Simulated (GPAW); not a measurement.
**Ag (Silver, Fm-3m): the Ag L₃ absorption edge**

Aim: the dependence of the Ag L₃ near-edge features of Ag (Silver, Fm-3m) on volume.

Main program and level: GPAW 26.7.0; X-ray absorption from dipole matrix elements to empty bands, plane-wave PAW RPBE.

**1. Set-up**

The structure is cubic, space group Fm-3m (No. 225). Conventional cell: a = 4.085 Å, b = 4.085 Å, c = 4.085 Å, α = 90.00°, β = 90.00°, γ = 90.00°. Nearest to Ag lie 12 Ag at 2.89 Å.

**2. Ground state of the crystal**

A plain self-consistent run shows whether there is a gap, which decides the set-up of the core-hole run.

The input, scf.py:

```python
import numpy as np
from ase import Atoms
from ase.parallel import parprint, paropen
from gpaw import GPAW, PW, FermiDirac, Mixer, MixerDif, setup_paths
from gpaw.test import gen
setup_paths.insert(0, '.')
gen('Ag', name='nch2p', xcname='RPBE', corehole=(2, 1, 0), write_xml=True)
from gpaw.mpi import world
world.barrier()

atoms = Atoms('Ag',
    cell=[[0, 2.04275, 2.04275],
     [2.04275, 0, 2.04275],
     [2.04275, 2.04275, 0]],
    scaled_positions=[[0, 0, 0]],
    pbc=True)
atoms.calc = calc = GPAW(legacy_gpaw=True, mode=PW(430, force_complex_dtype=True), xc='RPBE', setups={0: 'nch2p'},
    kpts={'size': (10, 10, 10), 'gamma': True}, occupations=FermiDirac(0.05),
    charge=0, mixer=Mixer(0.1, 5, 50), maxiter=150,
    convergence={'density': 0.0001, 'eigenstates': 1e-6}, txt='scf.txt')
energy = atoms.get_potential_energy() + calc.get_reference_energy()
ef = calc.get_fermi_level()
out = dict(energy=energy, fermi=ef, forces=atoms.get_forces().tolist())
parprint(f'all-electron energy {energy:.4f} eV, Fermi level {ef:.4f} eV')
ev = np.array([[calc.get_eigenvalues(k, s) for k in range(len(calc.get_ibz_k_points()))] for s in range(calc.get_number_of_spins())])
out['homo'], out['lumo'], out['counts'] = ev[ev < ef].max(), ev[ev > ef].min(), sorted(set((ev < ef).sum((0, 2)).tolist()))
out['filled'] = (ev[:, 0] < ef).sum(1).tolist()
import json
with paropen('out.json', 'w') as f:
    json.dump(out, f)
```

Run with:

```console
$ OMP_NUM_THREADS=1 mpirun -n 4 gpaw python scf.py
```

Numbers of over 12 decimals in the logs are rounded to 6 here.

The program printed:

```text
Input parameters:
  convergence: {density: 0.0001,
                eigenstates: 1e-06}
  kpts: {gamma: True,
         size: (10, 10, 10)}
  maxiter: 150
  mixer: {backend: pulay,
          beta: 0.1,
          method: separate,
          nmaxold: 5,
          weight: 50}
  mode: {ecut: 430.0,
         force_complex_dtype: True,
         name: pw}
  occupations: {fixmagmom: False,
                name: fermi-dirac,
                width: 0.05}
  setups: {0: nch2p}
  xc: RPBE

Initialize ...

[... PAW data sets ...]

Reference energy: -144606.336225  # eV

Spin-paired calculation

[... convergence settings ...]
Symmetries present (total): 48
  [... symmetry matrices ...]

1000 k-points: 10 x 10 x 10 Monkhorst-Pack grid + [1/20,1/20,1/20]
47 k-points in the irreducible part of the Brillouin zone
       k-points in crystal coordinates                weights
   0:     0.00000000    0.00000000    0.00000000          1/1000
   1:     0.10000000    0.10000000    0.00000000          6/1000
   2:     0.10000000    0.10000000    0.10000000          8/1000
   3:     0.20000000    0.10000000    0.10000000         12/1000
   4:     0.20000000    0.20000000    0.00000000          6/1000
   5:     0.20000000    0.20000000    0.10000000         24/1000
   6:     0.20000000    0.20000000    0.20000000          8/1000
   7:     0.30000000    0.20000000    0.10000000         24/1000
   8:     0.30000000    0.20000000    0.20000000         24/1000
   9:     0.30000000    0.30000000    0.00000000          6/1000
          ...
  46:     0.50000000    0.50000000    0.50000000          4/1000

Wave functions: Plane wave expansion
  Cutoff energy: 430.000 eV
  Number of coefficients (min, max): 331, 359
  Pulay-stress correction: 0.000000 eV/Ang^3 (de/decut=0.000000)
  Using FFTW library
  Wavefunction extrapolation:
    Improved wavefunction reuse through dual PAW basis

Occupation numbers: Fermi-Dirac:
  width: 0.0500  # eV

Eigensolver
   Davidson(niter=2)

Densities:
  Coarse grid: 14*14*14 grid
  Fine grid: 28*28*28 grid
  Total Charge: 0.000000

Density mixing:
  Method: separate
  Backend: pulay
  Linear mixing parameter: 0.1
  old densities: 5
  Width of damping distribution: 1.1
  Damping of long wavelength oscillations: 50

[... Hamiltonian set-up ...]
Number of atoms: 1
Number of atomic orbitals: 12
Number of bands in calculation: 12
Number of valence electrons: 17
Bands to converge: occupied

... initialized

Initializing position-dependent things.

Density initialized from atomic densities
Creating initial wave functions:
  12 bands from LCAO basis set

       Ag

Atomic positions and initial magnetic moments

Positions:
   0 Ag     0.000000    0.000000    0.000000    ( 0.0000,  0.0000,  0.0000)

Unit cell:
           periodic     x           y           z      points  spacing
  1. axis:    yes    0.000000    2.042750    2.042750    14     0.1685
  2. axis:    yes    2.042750    0.000000    2.042750    14     0.1685
  3. axis:    yes    2.042750    2.042750    0.000000    14     0.1685

  Lengths:   2.888885   2.888885   2.888885
  Angles:   60.000000  60.000000  60.000000

Effective grid spacing dv^(1/3) = 0.1838

iter:   1    -2.513376
iter:   2    -2.411537   -2.42  -1.52
iter:   3    -2.288206   -2.58  -1.61
iter:   4    -2.287949   -3.88  -2.00
iter:   5    -2.284430c  -3.77  -2.11
iter:   6    -2.284460c  -5.12  -3.55
iter:   7    -2.284416c  -5.64  -3.43
iter:   8    -2.284410c  -6.90c -4.06c

Converged after 8 iterations.

Dipole moment: (0.000000, 0.000000, 0.000000) |e|*Ang

Energy contributions relative to reference atoms: (reference = -144606.336225)

Kinetic:         +0.904777
Potential:       -1.946069
External:        +0.000000
XC:              -1.462784
Entropy (-ST):   -0.002639
Local:           +0.220985
SIC:             +0.000000
--------------------------
Free energy:     -2.285729
Extrapolated:    -2.284410

Showing only first 2 kpts
 Kpt  Band  Eigenvalues  Occupancy
  0     6      3.60784    2.00000
  0     7      4.64107    2.00000
  0     8      4.64107    2.00000
  0     9     28.32272    0.00000

  1     6      3.75873    2.00000
  1     7      4.48693    2.00000
  1     8      4.71077    2.00000
  1     9     24.74270    0.00000

Fermi level: 8.38334

No gap
No difference between direct/indirect transitions

Forces in eV/Ang:
  0 Ag    0.00000    0.00000    0.00000
Scalar-relativistic atomic RPBE calculation for Ag (Silver, Z=47)
Core hole in 2p state (2p occupation: 6.0)
750 radial gridpoints.
|------------------------------------------------|
|------------------------------------------------|
[... the atom generator's iteration count ...]

Energy contributions:
-------------------------
Kinetic:    +5516.952289
XC:          -149.377003
Potential: -10681.760168
-------------------------
Total:      -5314.184882

state      eigenvalue         ekin         rmax
-----------------------------------------------
1s^2.0 :  -929.984018  1181.994871        0.020
2s^2.0 :  -136.967113   243.455155        0.114
2p^6.0 :  -122.931271   232.189939        0.091
3s^2.0 :   -25.110805    67.642131        0.333
3p^6.0 :   -20.486501    62.728516        0.326
3d^10.0:   -13.170189    56.529292        0.274
4s^2.0 :    -3.487796    16.890682        0.823
4p^6.0 :    -2.150668    13.978599        0.877
4d^10.0:    -0.271425     7.694836        1.037
5s^1.0 :    -0.157177     1.363003        2.504
5p^0.0 :    -0.027761     0.385498        4.103
-----------------------------------------------
(units: Bohr and Hartree)

Generating PAW setup
Kinetic energy of the core from tauc = 5489.78803949285
Cutoffs:
rc(s)=2.430
rc(p)=2.510
rc(d)=2.230
rc(vbar)=2.460
rc(comp)=2.370
rc(nct)=2.510

Kinetic energy of the core states: 5354.769330
Charge: 0.0
Core electrons: 30.0
Valence electrons: 17.0
Pseudo-core charge: 0.068829
Shape function alpha=1.780
Pseudo-electron charge 6.137399
state    eigenvalue         norm
--------------------------------
5s(1) :    -0.157177     1.049750
*s    :     0.842823
4p(6) :    -2.150668     0.097472
5p(0) :    -0.027761     1.000347
4d(10):    -0.271425     0.443399
*d    :     0.728575
--------------------------------

Diagonalizing with gridspacing h=0.050

state   all-electron     PAW
-------------------------------
5s:      -0.157177    -0.157304
4p:      -2.150668    -2.151182
4d:      -0.271425    -0.272244
*f:                    0.067859
-------------------------------
all-electron energy -144608.6206 eV, Fermi level 8.3833 eV
```

Run time: 6 s. Hardware: 4 MPI ranks of Arm Neoverse V1, shared host; peak memory 0.15 GiB; 24 s of CPU time.

The mesh shows no gap, so the system is treated as a metal and the core electron is put at the Fermi level (neutral cell).

**3. Reference energy of the supercell**

The photon energy needs a difference of total energies, so the cell and mesh of the coming hole run are first run without a hole.

Edit scf.py of step 2 so:

```diff
@@ -10,10 +10,17 @@
 
-atoms = Atoms('Ag',
-    cell=[[0, 2.04275, 2.04275],
-     [2.04275, 0, 2.04275],
-     [2.04275, 2.04275, 0]],
-    scaled_positions=[[0, 0, 0]],
+atoms = Atoms('Ag8',
+    cell=[[0, 4.0855, 4.0855],
+     [4.0855, 0, 4.0855],
+     [4.0855, 4.0855, 0]],
+    scaled_positions=[[0, 0, 0],
+     [0, 0, 0.5],
+     [0, 0.5, 0],
+     [0.5, 0, 0],
+     [0, 0.5, 0.5],
+     [0.5, 0, 0.5],
+     [0.5, 0.5, 0],
+     [0.5, 0.5, 0.5]],
     pbc=True)
 atoms.calc = calc = GPAW(legacy_gpaw=True, mode=PW(430, force_complex_dtype=True), xc='RPBE', setups={0: 'nch2p'},
-    kpts={'size': (10, 10, 10), 'gamma': True}, occupations=FermiDirac(0.05),
+    kpts={'size': (5, 5, 5), 'gamma': True}, occupations=FermiDirac(0.1),
     charge=0, mixer=Mixer(0.1, 5, 50), maxiter=150,
```

The program printed:

```text
Input parameters:
  convergence: {density: 0.0001,
                eigenstates: 1e-06}
  kpts: {gamma: True,
         size: (5, 5, 5)}
  maxiter: 150
  mixer: {backend: pulay,
          beta: 0.1,
          method: separate,
          nmaxold: 5,
          weight: 50}
  mode: {ecut: 430.0,
         force_complex_dtype: True,
         name: pw}
  occupations: {fixmagmom: False,
                name: fermi-dirac,
[...]
*s    :     0.842823
4p(6) :    -2.150668     0.097472
5p(0) :    -0.027761     1.000347
4d(10):    -0.271425     0.443399
*d    :     0.728575
--------------------------------

Diagonalizing with gridspacing h=0.050

state   all-electron     PAW
-------------------------------
5s:      -0.157177    -0.157304
4p:      -2.150668    -2.151182
4d:      -0.271425    -0.272244
*f:                    0.067859
-------------------------------
all-electron energy -1156868.9609 eV, Fermi level 8.3514 eV
[key lines of the parts left out:]
Converged after 9 iterations.
Dipole moment: (-0.000000, -0.000000, 0.000000) |e|*Ang
Free energy:    -18.330149
Fermi level: 8.35142
```

Run time: 20 s. Hardware: 4 MPI ranks; peak memory 0.21 GiB.

Reference energy: -1156868.961 eV with the cores included.

[end of part 1 of 3]

[Banner, clock and machine lines of the logs are left out without a mark of their own.]

[Logs are printed without paths, hosts, clocks, repeated set-up lines and the standing remarks that a program may print on its own settings, such as how far it seeks lower states.]

[Hosts, paths, dates, database ids (printed as entryN), source tags and the programs' standing remarks are cut or masked in the printed files.]

[Lists of maxima count a maximum above −3 eV only where it reaches 4 % of the highest in the window and stands out from its surroundings by 2 % of it (1.5 % where it reaches 55 %); shoulders and weaker maxima are passed over, and of the rest the first, up to two pre-edge ones and the few strongest are named.]
